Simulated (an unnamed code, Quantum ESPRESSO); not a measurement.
# 1T-IrSeTe, 1 layer: response to a perpendicular field, part 2 of 6

How does 1T-IrSeTe, 1 layer respond to a gate-like field without added charge?

Quantum ESPRESSO 7.5; plane-wave DFT, LDA, GBRV ultrasoft pseudopotentials; geometry and cross-check by the unnamed code with PAW datasets.

So far: The starting structure; Relaxation with the unnamed code.

### Step 3. SCF with pw.x: no field

The zero-field run is the reference. tefield and dipfield are on already, so that all runs share k-points and boundary.

Level of this step: plane-wave DFT, LDA, GBRV ultrasoft pseudopotentials (Quantum ESPRESSO 7.5).

Input file f0.in:

```
&control
  prefix = 'f0'
  outdir = './out'
  pseudo_dir = './pseudo'
  calculation = 'scf'
  tprnfor = .true.
  tefield = .true.
  dipfield = .true.
/
&system
  ibrav = 0
  nat = 3
  ntyp = 3
  ecutwfc = 40
  ecutrho = 200
  occupations = 'smearing'
  smearing = 'fd'
  degauss = 0.004
  edir = 3
  emaxpos = 0.97
  eopreg = 0.04
  eamp = 0.0
/
&electrons
  conv_thr = 1e-09
  mixing_beta = 0.4
  electron_maxstep = 120
  mixing_mode = 'plain'
/
ATOMIC_SPECIES
  Te  127.6000  te_lda_v1.uspp.F.UPF
  Ir  192.2170  ir_lda_v1.2.uspp.F.UPF
  Se  78.9710  se_lda_v1.uspp.F.UPF
CELL_PARAMETERS angstrom
  3.80441833509578 0.00000000000000 -0.00000000000000
  -1.90220916754789 3.29472292481624 -0.00000000000000
  -0.00000000000000 -0.00000000000000 19.90282901880000
ATOMIC_POSITIONS crystal
  Te  0.666666666667 0.333333333333 0.430840597816
  Ir  -0.000000000000 0.000000000000 0.508811548981
  Se  0.333333333333 0.666666666667 0.568382884603
K_POINTS automatic
  12 12 1 0 0 0
```

On the command line:

```sh
$ OMP_NUM_THREADS=1 mpirun -n 4 pw.x -nk 4 -in f0.in > f0.out
```

The program printed:

```text
Program PWSCF v.7.5 starts
[citation notice left out]

     Parallel version (MPI & OpenMP), running on       4 processor cores
     Number of MPI processes:                 4
     Threads/MPI process:                     1

     MPI processes distributed on     1 nodes
[...]
Current dimensions of program PWSCF are:
     Max number of different atomic species (ntypx) = 10
     Max number of k-points (npk) =  40000
     Max angular momentum in pseudopotentials (lmaxx) =  4
     Presently no symmetry can be used with electric field

     K-points division:     npool     =       4
     Subspace diagonalization in iterative solution of the eigenvalue problem:
     a serial algorithm will be used

     G-vector sticks info
     --------------------
     sticks:   dense  smooth     PW     G-vecs:    dense   smooth      PW
     Sum         721     583    187                80401    57589   10629

     Using Slab Decomposition

     bravais-lattice index     =            0
     lattice parameter (alat)  =       7.1893  a.u.
     unit-cell volume          =    1683.5212 (a.u.)^3
     number of atoms/cell      =            3
     number of atomic types    =            3
     number of electrons       =        27.00
     number of Kohn-Sham states=           18
     kinetic-energy cutoff     =      40.0000  Ry
     charge density cutoff     =     200.0000  Ry
     scf convergence threshold =      1.0E-09
     mixing beta               =       0.4000
     number of iterations used =            8  plain     mixing
     Exchange-correlation= SLA  PZ   NOGX NOGC
                           (   1   1   0   0   0   0   0)

     celldm(1)=   7.189309  celldm(2)=   0.000000  celldm(3)=   0.000000
     celldm(4)=   0.000000  celldm(5)=   0.000000  celldm(6)=   0.000000

     crystal axes: (cart. coord. in units of alat)
               a(1) = (   1.000000   0.000000  -0.000000 )
               a(2) = (  -0.500000   0.866025  -0.000000 )
               a(3) = (  -0.000000  -0.000000   5.231504 )

     reciprocal axes: (cart. coord. in units 2 pi/alat)
               b(1) = (  1.000000  0.577350  0.000000 )
               b(2) = (  0.000000  1.154701  0.000000 )
               b(3) = (  0.000000  0.000000  0.191150 )

     PseudoPot. # 1 for Te read from file:
     ./pseudo/te_lda_v1.uspp.F.UPF
     Pseudo is Ultrasoft + core correction, Zval =  6.0
     Generated by new atomic code, or converted to UPF format
     Using radial grid of  891 points,  5 beta functions with:
                l(1) =   0
                l(2) =   0
                l(3) =   1
                l(4) =   1
                l(5) =   2
     Q(r) pseudized with  6 coefficients,  rinner =    1.800   1.800   1.800
                                                       1.800   1.800

     PseudoPot. # 2 for Ir read from file:
     ./pseudo/ir_lda_v1.2.uspp.F.UPF
     Pseudo is Ultrasoft + core correction, Zval = 15.0
     Generated by new atomic code, or converted to UPF format
     Using radial grid of  983 points,  7 beta functions with:
                l(1) =   0
                l(2) =   0
                l(3) =   1
                l(4) =   1
                l(5) =   1
                l(6) =   2
                l(7) =   2
     Q(r) pseudized with  8 coefficients,  rinner =    1.400   1.400   1.400
                                                       1.400   1.400

     PseudoPot. # 3 for Se read from file:
     ./pseudo/se_lda_v1.uspp.F.UPF
     Pseudo is Ultrasoft + core correction, Zval =  6.0
     Generated by new atomic code, or converted to UPF format
     Using radial grid of  877 points,  6 beta functions with:
                l(1) =   0
                l(2) =   0
                l(3) =   1
                l(4) =   1
                l(5) =   2
                l(6) =   2
     Q(r) pseudized with  8 coefficients,  rinner =    1.300   1.300   1.300
                                                       1.300   1.300

     atomic species   valence    mass     pseudopotential
     Te                6.00   127.60000     Te( 1.00)
     Ir               15.00   192.21700     Ir( 1.00)
     Se                6.00    78.97100     Se( 1.00)

     No symmetry found

   Cartesian axes

     site n.     atom                  positions (alat units)
         1        Te     tau(   1) = (   0.5000000   0.2886751   2.2539442  )
         2        Ir     tau(   2) = (  -0.0000000   0.0000000   2.6618496  )
         3        Se     tau(   3) = (  -0.0000000   0.5773503   2.9734972  )

     number of k points=    74  Fermi-Dirac smearing, width (Ry)=  0.0040
                       cart. coord. in units 2pi/alat
        k(    1) = (   0.0000000   0.0000000   0.0000000), wk =   0.0138889
        k(    2) = (   0.0000000   0.0962250   0.0000000), wk =   0.0277778
        k(    3) = (   0.0000000   0.1924501   0.0000000), wk =   0.0277778
        k(    4) = (   0.0000000   0.2886751   0.0000000), wk =   0.0277778
        k(    5) = (   0.0000000   0.3849002   0.0000000), wk =   0.0277778
        k(    6) = (   0.0000000   0.4811252   0.0000000), wk =   0.0277778
        k(    7) = (   0.0000000  -0.5773503   0.0000000), wk =   0.0138889
        k(    8) = (   0.0833333   0.0481125   0.0000000), wk =   0.0277778
        k(    9) = (   0.0833333   0.1443376   0.0000000), wk =   0.0277778
        k(   10) = (   0.0833333   0.2405626   0.0000000), wk =   0.0277778
[...]
k(   74) = (  -0.5000000  -0.8660254   0.0000000), wk =   0.0138889

     Dense  grid:    80401 G-vectors     FFT dimensions: (  36,  36, 180)

     Smooth grid:    57589 G-vectors     FFT dimensions: (  30,  30, 160)

     Initial potential from superposition of free atoms

     starting charge      26.4997, renormalised to      27.0000

     negative rho (up, down):  3.690E-01 0.000E+00

     Adding external electric field

     Computed dipole along edir(3) :
        Dipole                0.0780 Ry au,          0.1982 Debye
        Dipole field          0.0006 Ry au,

        Potential amp.       -0.0420 Ry
        Total length         36.1065 bohr

     Starting wfcs are   20 randomized atomic wfcs

     Self-consistent Calculation

     iteration #  1     ecut=    40.00 Ry     beta= 0.40
     Davidson diagonalization with overlap
     ethr =  1.00E-02,  avg # of iterations =  5.0

[...]
Dipole               -0.2061 Ry au,         -0.5238 Debye
[...]
total energy              =    -251.37831851 Ry
     estimated scf accuracy    <       1.89751772 Ry

     iteration #  3     ecut=    40.00 Ry     beta= 0.40
[...]
negative rho (up, down):  3.314E-01 0.000E+00

[...]
Dipole                0.1252 Ry au,          0.3183 Debye
[...]
total energy              =    -251.59623043 Ry
     estimated scf accuracy    <       0.09393384 Ry

     iteration #  4     ecut=    40.00 Ry     beta= 0.40
[...]
negative rho (up, down):  3.268E-01 0.000E+00

[...]
Dipole               -0.0428 Ry au,         -0.1089 Debye
[...]
total energy              =    -251.60712894 Ry
     estimated scf accuracy    <       0.13956137 Ry

     iteration #  5     ecut=    40.00 Ry     beta= 0.40
[...]
negative rho (up, down):  3.219E-01 0.000E+00

[...]
Dipole               -0.0338 Ry au,         -0.0859 Debye
[...]
total energy              =    -251.61708994 Ry
     estimated scf accuracy    <       0.00432799 Ry

     iteration #  6     ecut=    40.00 Ry     beta= 0.40
[...]
negative rho (up, down):  3.218E-01 0.000E+00

[...]
Dipole               -0.0182 Ry au,         -0.0463 Debye
[...]
total energy              =    -251.61771338 Ry
     estimated scf accuracy    <       0.00099090 Ry

     iteration #  7     ecut=    40.00 Ry     beta= 0.40
[...]
negative rho (up, down):  3.218E-01 0.000E+00

[...]
Dipole               -0.0219 Ry au,         -0.0556 Debye
[...]
total energy              =    -251.61792016 Ry
     estimated scf accuracy    <       0.00020320 Ry

     iteration #  8     ecut=    40.00 Ry     beta= 0.40
[...]
negative rho (up, down):  3.218E-01 0.000E+00

[...]
Dipole               -0.0225 Ry au,         -0.0572 Debye
[...]
total energy              =    -251.61794917 Ry
     estimated scf accuracy    <       0.00000820 Ry

     iteration #  9     ecut=    40.00 Ry     beta= 0.40
[...]
negative rho (up, down):  3.219E-01 0.000E+00

[...]
Dipole               -0.0227 Ry au,         -0.0578 Debye
[...]
total energy              =    -251.61796542 Ry
     estimated scf accuracy    <       0.00000092 Ry

     iteration # 10     ecut=    40.00 Ry     beta= 0.40
[...]
negative rho (up, down):  3.219E-01 0.000E+00

[...]
Dipole               -0.0228 Ry au,         -0.0579 Debye
[...]
total energy              =    -251.61796481 Ry
     estimated scf accuracy    <       0.00000018 Ry

     iteration # 11     ecut=    40.00 Ry     beta= 0.40
[...]
negative rho (up, down):  3.220E-01 0.000E+00

[...]
Dipole               -0.0227 Ry au,         -0.0577 Debye
[...]
total energy              =    -251.61796485 Ry
     estimated scf accuracy    <       0.00000011 Ry

     iteration # 12     ecut=    40.00 Ry     beta= 0.40
[...]
negative rho (up, down):  3.220E-01 0.000E+00

[...]
Dipole               -0.0227 Ry au,         -0.0578 Debye
[...]
total energy              =    -251.61796487 Ry
     estimated scf accuracy    <       0.00000001 Ry

     iteration # 13     ecut=    40.00 Ry     beta= 0.40
[...]
negative rho (up, down):  3.220E-01 0.000E+00

[...]
Dipole               -0.0227 Ry au,         -0.0577 Debye
[...]
End of self-consistent calculation

          k = 0.0000 0.0000 0.0000 (  7233 PWs)   bands (ev):

   -49.6994 -49.6767 -49.6767 -15.1174 -12.7818  -6.1530  -5.7966  -5.7966
    -3.1875  -3.1875  -2.5627  -1.4195  -0.9826  -0.9826   2.2083   2.2083
     2.7340   3.7174

          k = 0.0000 0.0962 0.0000 (  7215 PWs)   bands (ev):

   -49.6992 -49.6777 -49.6770 -15.0541 -12.7611  -6.1040  -5.8280  -5.7528
    -3.3483  -3.2756  -2.5481  -1.7030  -0.9430  -0.8320   1.5889   2.0574
     3.0405   3.8562

          k = 0.0000 0.1925 0.0000 (  7209 PWs)   bands (ev):

   -49.6988 -49.6805 -49.6776 -14.8773 -12.6973  -6.0795  -5.7594  -5.6357
    -3.9411  -3.4589  -2.6974  -1.7583  -0.9413  -0.7657   0.7084   1.7918
     3.5499   4.1243

          k = 0.0000 0.2887 0.0000 (  7169 PWs)   bands (ev):

   -49.6982 -49.6842 -49.6785 -14.6280 -12.5842  -6.1628  -5.5428  -5.4911
    -4.7302  -3.5865  -2.8623  -1.8046  -1.1576  -1.0368   0.4418   1.6653
     3.7993   4.1563

          k = 0.0000 0.3849 0.0000 (  7194 PWs)   bands (ev):

   -49.6976 -49.6879 -49.6794 -14.3749 -12.4191  -6.4716  -5.6019  -5.3850
    -4.8158  -3.5377  -3.0103  -2.2863  -1.5906  -1.3945   0.8064   1.6923
     3.2596   4.7100

          k = 0.0000 0.4811 0.0000 (  7200 PWs)   bands (ev):

   -49.6971 -49.6906 -49.6801 -14.1935 -12.2393  -7.0235  -5.4591  -5.3451
    -4.6389  -3.2910  -3.1775  -2.5632  -2.0986  -1.8624   1.2579   1.7572
     3.0075   4.4007

[...]
the Fermi energy is    -1.0419 ev

!    total energy              =    -251.61796488 Ry
     estimated scf accuracy    <          5.0E-10 Ry
     smearing contrib. (-TS)   =      -0.00228021 Ry
     internal energy E=F+TS    =    -251.61568467 Ry

     The total energy is F=E-TS. E is the sum of the following terms:
     one-electron contribution =    -903.10457454 Ry
     hartree contribution      =     454.89764063 Ry
     xc contribution           =     -93.90341122 Ry
     ewald contribution        =     290.49465662 Ry
     electric field correction =       0.00000384 Ry

     convergence has been achieved in  13 iterations

     negative rho (up, down):  3.220E-01 0.000E+00

     Forces acting on atoms (cartesian axes, Ry/au):

     atom    1 type  1   force =     0.00000014    0.00000001    0.01688461
     atom    2 type  2   force =    -0.00000028    0.00000000    0.00955865
     atom    3 type  3   force =     0.00000014   -0.00000001   -0.02644326

     Total force =     0.032798     Total SCF correction =     0.000060

[...]
=------------------------------------------------------------------------------=
   JOB DONE.
=------------------------------------------------------------------------------=
[key lines of the parts left out:]
Dipole field         -0.0002 Ry au,
```

This step gave:

| Quantity | Value |
| --- | --- |
| free energy | -3423.4368 eV |
| energy at zero smearing | -3423.4213 eV |
| Fermi energy | -1.042 eV |
| dipole along the normal | -0.01201 e·Å |

The run needed 13 iterations to bring the estimated error under 1e-09 Ry; the largest force on any atom, held or free, is 0.68 eV/Å.

### Step 4. Electrostatic potential

The vacuum level is read from the electrostatic potential (plot_num = 11), averaged over planes.

Input file f0.pot.in:

```
&inputpp
  prefix = 'f0'
  outdir = './out'
  filplot = 'f0.pot.dat'
  plot_num = 11
/
```

On the command line:

```sh
$ OMP_NUM_THREADS=1 mpirun -n 4 pp.x -in f0.pot.in > f0.pot.out
```

This step gave:

| Property | Result |
| --- | --- |
| work function of the upper face | 5.262 eV |
| slope of the potential above | 2.78e-5 eV/Å |
| upper vacuum line continued to the top atoms, over the Fermi level | 5.261 eV |
| work function of the lower face | 5.088 eV |
| slope of the potential below | -6.02e-5 eV/Å |
| lower vacuum line continued to the bottom atoms, over the Fermi level | 5.088 eV |

The vacuum is flat to 0.1 meV/Å, so its level is well defined. Inside the slab the curve depends on the local part of the pseudopotentials; only the vacuum level has a meaning of its own.

(Continued in part 3 of 6.)

[Logs are printed without paths, hosts, clocks, repeated set-up lines and the standing remarks that a program may print on its own settings, such as how far it seeks lower states.]

[Hosts, paths, dates, database ids (printed as entryN), source tags and the programs' standing remarks are cut or masked in the printed files.]

[Maps of the electrostatic potential energy from the unnamed code leave out the sawtooth potential of an applied field or a dipole correction, so their vacuum need not be flat; planar profiles and work functions include it.]
